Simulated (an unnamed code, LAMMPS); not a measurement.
# Glassy CaAl2SiO6 (130 atoms): cheaper and dearer calculations compared, part 2 of 2

Aim: see how far forces, energy, pressure and gap of glassy CaAl2SiO6 (130 atoms) move when the settings change, and what each change costs. A setting counts as converged where the r.m.s. difference of forces stays under 1 % of the r.m.s. force.

unnamed code; Kohn-Sham DFT, PBE, PAW (set soft_2), plane waves.

The cell: 26 Al, 13 Ca, 78 O and 13 Si. The quench rate of 10 K/ps is orders of magnitude faster than experiment. The starting topology of bonds comes from the classical model. Only the Γ point is sampled, in a cell whose shortest periodic width is 12 Å.

So far. Step 10 (A changed input): The change made on purpose: total_charge = -6. Step 11 (A repeat): Forces differ from the reference by 0.001 meV/Å r.m.s., 0 % of their size.

## (13) What the reference run shows

The comparisons rest on this run, so its electronic structure is set out here.

Length of the force by element:

```csv
element,coordination,atoms,mean length of the force (eV/Å),spread,least,most
Al,all,26,2.15,0.802,0.713,3.83
Ca,all,13,0.862,0.461,0.302,1.85
O,all,78,1.97,0.935,0.309,4.21
Si,all,13,2.75,0.949,0.685,4.03
```

Löwdin charges by element (they lack the spilled electrons, 0.066 e an atom on average):

```
element  coordination  atoms  mean charge (e)  spread  least    most
     Al           all     26             1.29  0.0371   1.21    1.35
     Ca           all     13             1.79  0.0189   1.76    1.82
      O           all     78           -0.899  0.0705  -1.11  -0.774
     Si           all     13             1.69  0.0341   1.61    1.74
```

Density of states as counts of states in windows of 1 eV (from the Fermi level), total and the larger projections:

| from (eV) | to (eV) | total | O p | Al p |
| --- | --- | --- | --- | --- |
| -10 | -9 | 6.7 | 4.7 | 0.2 |
| -9 | -8 | 29.3 | 21.7 | 1.1 |
| -8 | -7 | 35.4 | 27.5 | 2.0 |
| -7 | -6 | 52.6 | 42.2 | 3.9 |
| -6 | -5 | 73.9 | 62.4 | 4.5 |
| -5 | -4 | 84.9 | 76.4 | 3.3 |
| -4 | -3 | 89.1 | 83.1 | 1.7 |
| -3 | -2 | 70.8 | 67.3 | 1.0 |
| -2 | -1 | 17.6 | 16.8 | 0.2 |
| -1 | 1 | 0.0 | 0.0 | 0.0 |
| 1 | 2 | 2.0 | 0.1 | 0.0 |
| 2 | 3 | 8.2 | 0.4 | 0.3 |
| 3 | 4 | 44.4 | 2.3 | 4.5 |
| 4 | 5 | 59.4 | 3.2 | 6.3 |

Between -26 and -10 eV lie 242 more states.

The levels nearest the highest filled one (over half full), pooled over k-points and spins:

```
level less the highest filled one (eV)  occupation
                                -0.161           2
                                -0.125           2
                                -0.112           2
                                -0.104           2
                               -0.0165           2
                                     0           2
                                  3.40           0
                                  4.00           0
                                  4.23           0
                                  4.56           0
                                  4.60           0
                                  4.76           0
```

Valence density in the ac plane at fractional y = 0.050, with atoms of Al and Ca and O and Si within 0.2 Å of it. It is the smooth field of the valence electrons, not physical close to the nuclei.

Ten steps, logarithmic in the rise over the least value, from '0' (0.0 e/Å³) to '9' (6.8 e/Å³), each cell a mean:
```
211111111122210025776323554312333
321112111233321024665311232112444
322345533344421112332101122212343
112579864323321011110002355432222
012589864223431000110013689742100
112456643356753111233224799852100
222233222368985324687533567532111
221111111258985226899741223322112
221233211135553125788631113443211
123677531122321002454310135786421
124799742234542100111000137998521
014688743368874211233210135787421
212355422479985323577521113443212
321122211356763225899742111111123
321112332223321124788642111001233
321135665210000012355432221001233
211247997410000000112234542100122
111257997410000000001246653100011
122235664210000000011235543100001
232212222111000001122222322110001
233221112333100001344321122110001
122222223454210001333323443210000
011122223444210001232235675310000
100112212232210013554235776421111
```
Columns run along a (11.8 Å), rows up along c (11.8 Å). Atoms in or near the plane, at fractional coordinates: Al at (0.84, 0.92), Ca at (0.59, 0.67), O at (0.14, 0.54), O at (0.59, 0.42), O at (0.36, 0.48), O at (0.78, 0.78), O at (0.85, 0.55), O at (0.37, 0.70), O at (0.20, 0.28), O at (0.16, 0.82), Si at (0.31, 0.82).

Electrostatic potential energy in the ac plane at fractional y = 0.050, with atoms of Al and Ca and O and Si within 0.2 Å of it. With pseudopotentials it is smooth inside the atoms' cores, unlike the true potential.

Ten even steps from '0' (-38 eV) to '9' (11 eV), each cell a mean:
```
999999998888999875214789876556799
998899998888999986435789865775689
998887887546799998778899875665789
999831254000589999999999976667899
999820153000489999988999611489999
988775686323479998777899500389999
865557888861028986312579865788888
756756899972128874000268999877888
756657899998789885100378999888888
877534899988889987656789998436999
998400489888889998888899996002899
999611477872148999999999998425999
889986555650028899755899999999988
788986566576578888300499888899887
888987655689999998512688888899988
999998667899999999988889999999999
999994005999999999999999899999999
988773005999999999999997689999999
975556679999999999999987678999999
875656899999999999999865656899999
976557899989999999999865656899999
998888998777899999999976667899999
999999998666889998888998557999999
999999998767899987556898536888999
```
Columns run along a (11.8 Å; values clipped at the 3rd and 97th percentile), rows up along c (11.8 Å). Atoms in or near the plane, at fractional coordinates: Al at (0.84, 0.92), Ca at (0.59, 0.67), O at (0.14, 0.54), O at (0.59, 0.42), O at (0.36, 0.48), O at (0.78, 0.78), O at (0.85, 0.55), O at (0.37, 0.70), O at (0.20, 0.28), O at (0.16, 0.82), Si at (0.31, 0.82).

Mean Löwdin charges: Al +1.29, Ca +1.79, O -0.90, Si +1.69 e (they miss 1.2 % of the electrons, so they add up to more than the cell's charge).

## (14) Local order

Bonds and neighbours are counted at the geometry of the runs.

Density 2.90 g/cm³, 12.50 Å³ an atom.

Pair distribution functions g(r), in bins of 0.2 Å:

| r (Å) | total | O-O | O-Al | O-Ca | O-Si | Al-Al | Al-Ca |
| --- | --- | --- | --- | --- | --- | --- | --- |
| 1.50 | 0.69 | 0.00 | 0.00 | 0.00 | 5.75 | 0.00 | 0.00 |
| 1.70 | 2.41 | 0.00 | 6.67 | 0.00 | 6.74 | 0.00 | 0.00 |
| 1.90 | 0.99 | 0.00 | 4.04 | 0.00 | 0.19 | 0.00 | 0.00 |
| 2.10 | 0.05 | 0.00 | 0.16 | 0.14 | 0.00 | 0.00 | 0.00 |
| 2.30 | 0.27 | 0.00 | 0.00 | 2.24 | 0.00 | 0.00 | 0.00 |
| 2.50 | 0.89 | 1.33 | 0.05 | 3.27 | 0.00 | 0.30 | 0.00 |
| 2.70 | 1.35 | 3.11 | 0.26 | 1.30 | 0.00 | 0.26 | 0.00 |
| 2.90 | 1.16 | 1.91 | 0.49 | 1.14 | 0.08 | 2.47 | 0.66 |
| 3.10 | 1.27 | 1.52 | 0.51 | 0.73 | 0.41 | 4.35 | 2.17 |
| 3.30 | 1.04 | 1.00 | 0.85 | 0.34 | 0.64 | 3.00 | 2.83 |
| 3.50 | 0.85 | 0.73 | 0.87 | 0.46 | 1.21 | 0.65 | 0.95 |
| 3.70 | 0.88 | 0.56 | 1.07 | 0.80 | 1.21 | 0.14 | 2.12 |
| 3.90 | 1.14 | 0.59 | 1.68 | 1.20 | 1.75 | 0.62 | 1.64 |
| 4.10 | 1.08 | 0.57 | 1.51 | 1.40 | 1.70 | 0.57 | 1.02 |
| 4.30 | 1.10 | 0.82 | 1.65 | 0.83 | 1.55 | 0.51 | 0.21 |
| 4.50 | 1.02 | 0.75 | 1.50 | 1.10 | 1.13 | 0.47 | 0.94 |
| 4.70 | 1.01 | 1.16 | 0.97 | 1.32 | 0.61 | 0.77 | 0.88 |
| 4.90 | 0.90 | 1.24 | 0.56 | 1.09 | 0.54 | 0.96 | 0.80 |
| 5.10 | 1.02 | 1.45 | 0.46 | 1.23 | 0.77 | 1.24 | 0.59 |
| 5.30 | 1.00 | 1.31 | 0.64 | 0.89 | 0.77 | 1.22 | 0.88 |
| 5.50 | 0.91 | 1.11 | 0.76 | 0.84 | 0.78 | 1.33 | 0.63 |
| 5.70 | 0.94 | 0.92 | 0.94 | 0.87 | 0.94 | 0.95 | 0.64 |

Local excerpt of 11 atoms (numbers count through the whole input) about O75, which bears the longest force; x, y, z are measured from there.

```csv
atom,x,y,z,distance (Å),Löwdin charge (e),Fx,Fy,Fz (eV/Å)
O75,0.00,0.00,0.00,0.00,-0.96,-1.46,3.10,-2.45
Al12,0.34,-1.26,0.96,1.62,1.27,0.65,-3.06,1.08
Al10,0.84,1.17,-1.03,1.77,1.27,1.61,-0.27,1.26
Ca36,-2.17,0.35,0.87,2.37,1.80,-1.59,0.41,-0.08
O73,-0.65,-2.59,0.47,2.71,-0.90,0.51,0.58,1.08
O70,2.61,0.57,-0.79,2.79,-0.95,-1.03,1.11,-0.19
O84,-0.45,-0.77,2.70,2.84,-0.82,-0.24,-0.54,-1.52
O67,1.00,1.36,2.30,2.85,-0.77,1.45,1.15,-1.62
O61,1.23,2.64,0.04,2.91,-0.89,0.29,0.00,-1.59
O66,1.81,-1.78,1.61,3.00,-0.94,1.02,-0.39,0.98
O43,-1.63,2.32,-1.22,3.09,-0.95,0.82,-2.24,-0.86
```

## (15) Results

```yaml
free_energy_per_atom: -694.5311 eV/atom
pressure: 5.305 GPa
r_m_s_force_component: 1.27 eV/Å
spacing_of_highest_filled_and_lowest_empty_level: 3.404 eV
wall_time_of_the_9_dft_runs: 14 min
```

In words: Tightening the reference moves its forces by 0.0015 % with the preset high at the same cutoff, within the tolerance. No finished run tests a higher cutoff or a denser k-mesh on its own, so convergence there is open. Of the other numerical variants, support functions high (0.052 %) stays within 1 % of the reference; cutoff 250 eV (11 %) lies over 1 %. Among the changes of functional, dispersion, potentials or spin set against this reference, functional PBEsol moves the forces most, by 41 meV/Å r.m.s. (3.2 %). At 130 atoms the run with support functions high takes roughly 30 times the time of plane waves (whose run also made extra analyses, so the like-for-like ratio is larger), in 21 SCF cycles against 9. In energy the support functions at preset levels lie below plane waves at 420 eV. Their grid holds more waves than that cutoff, so part of the difference is likely the reference's own basis error.

Between filled and empty levels lie 3.40 eV (at Γ alone); a semilocal functional tends to put such gaps too low. In a disordered cell it changes from sample to sample, and tail or defect levels can set it.

**Limits.** The force components of 1.3 eV/Å r.m.s. hold both thermal displacement and the mismatch between the potential that made the cell and DFT. The pressure of 5.3 GPa is that of one thermal frame, in which the classical model's bond lengths enter as well as the volume, without the kinetic term.

Against the measurements quoted at the start:

```csv
quantity,measured,this cell,difference,method of the measurement
nearest Si–O distance,1.6 Å,1.61 Å,+0.6 %,"high-energy XRD, Gaussian fit to PDF"
nearest Al–O distance,1.75 Å,1.76 Å,+0.6 %,"high-energy XRD, Gaussian fit to PDF"
nearest Ca–O distance,2.34 Å,2.47 Å,+5.6 %,"high-energy XRD, Gaussian fit to PDF"
```

The cell differs from the measured distances by up to 5.6 %. Distances of this cell are positions of the first main peak of g(r), or bond means where the peak is narrow; means over all bonds within a cutoff lie farther out for broad shells. The network comes from the model that made the cell; DFT did not move the atoms, so distances and counts test that model. Our coordination numbers hang on a cutoff, and experiments count neighbours in their own ways.

Measured cost of this study's runs, whether or not they are used above (CaAl2SiO6, 130 atoms), on shared hosts:

| program | run | level | charge | k-mesh | cutoff | hardware | runs | wall time |
| --- | --- | --- | --- | --- | --- | --- | --- | --- |
| unnamed code | SCF and DOS | PBE | 0 | 1×1×1 | 420 eV | 8 threads of Arm Neoverse V2 | 3 | 20 to 23 s each |
| unnamed code | SCF and DOS | PBE, high-accuracy support functions | 0 | 1×1×1 | 631 eV | 8 threads of Arm Neoverse V2 | 1 | 11 min |
| unnamed code | SCF and DOS | PBE+D3(BJ) | 0 | 1×1×1 | 420 eV | 8 threads of Arm Neoverse V2 | 1 | 20 s |
| unnamed code | SCF and DOS (altered settings) | PBE | 0 | 1×1×1 | 250 eV | 8 threads of Arm Neoverse V2 | 1 | 12 s |
| unnamed code | SCF and DOS | PBE | 0 | 1×1×1 | 930 eV | 8 threads of Arm Neoverse V2 | 1 | 90 s |
| unnamed code | SCF and DOS | PBEsol | 0 | 1×1×1 | 420 eV | 8 threads of Arm Neoverse V2 | 1 | 20 s |
| unnamed code | SCF (altered settings) | PBE | -6 | 1×1×1 | 420 eV | 8 threads of Arm Neoverse V2 | 1 | 23 s |

[Logs are printed without paths, hosts, clocks, repeated set-up lines and the standing remarks that a program may print on its own settings, such as how far it seeks lower states.]

[Hosts, paths, dates, database ids (printed as entryN), source tags and the programs' standing remarks are cut or masked in the printed files.]
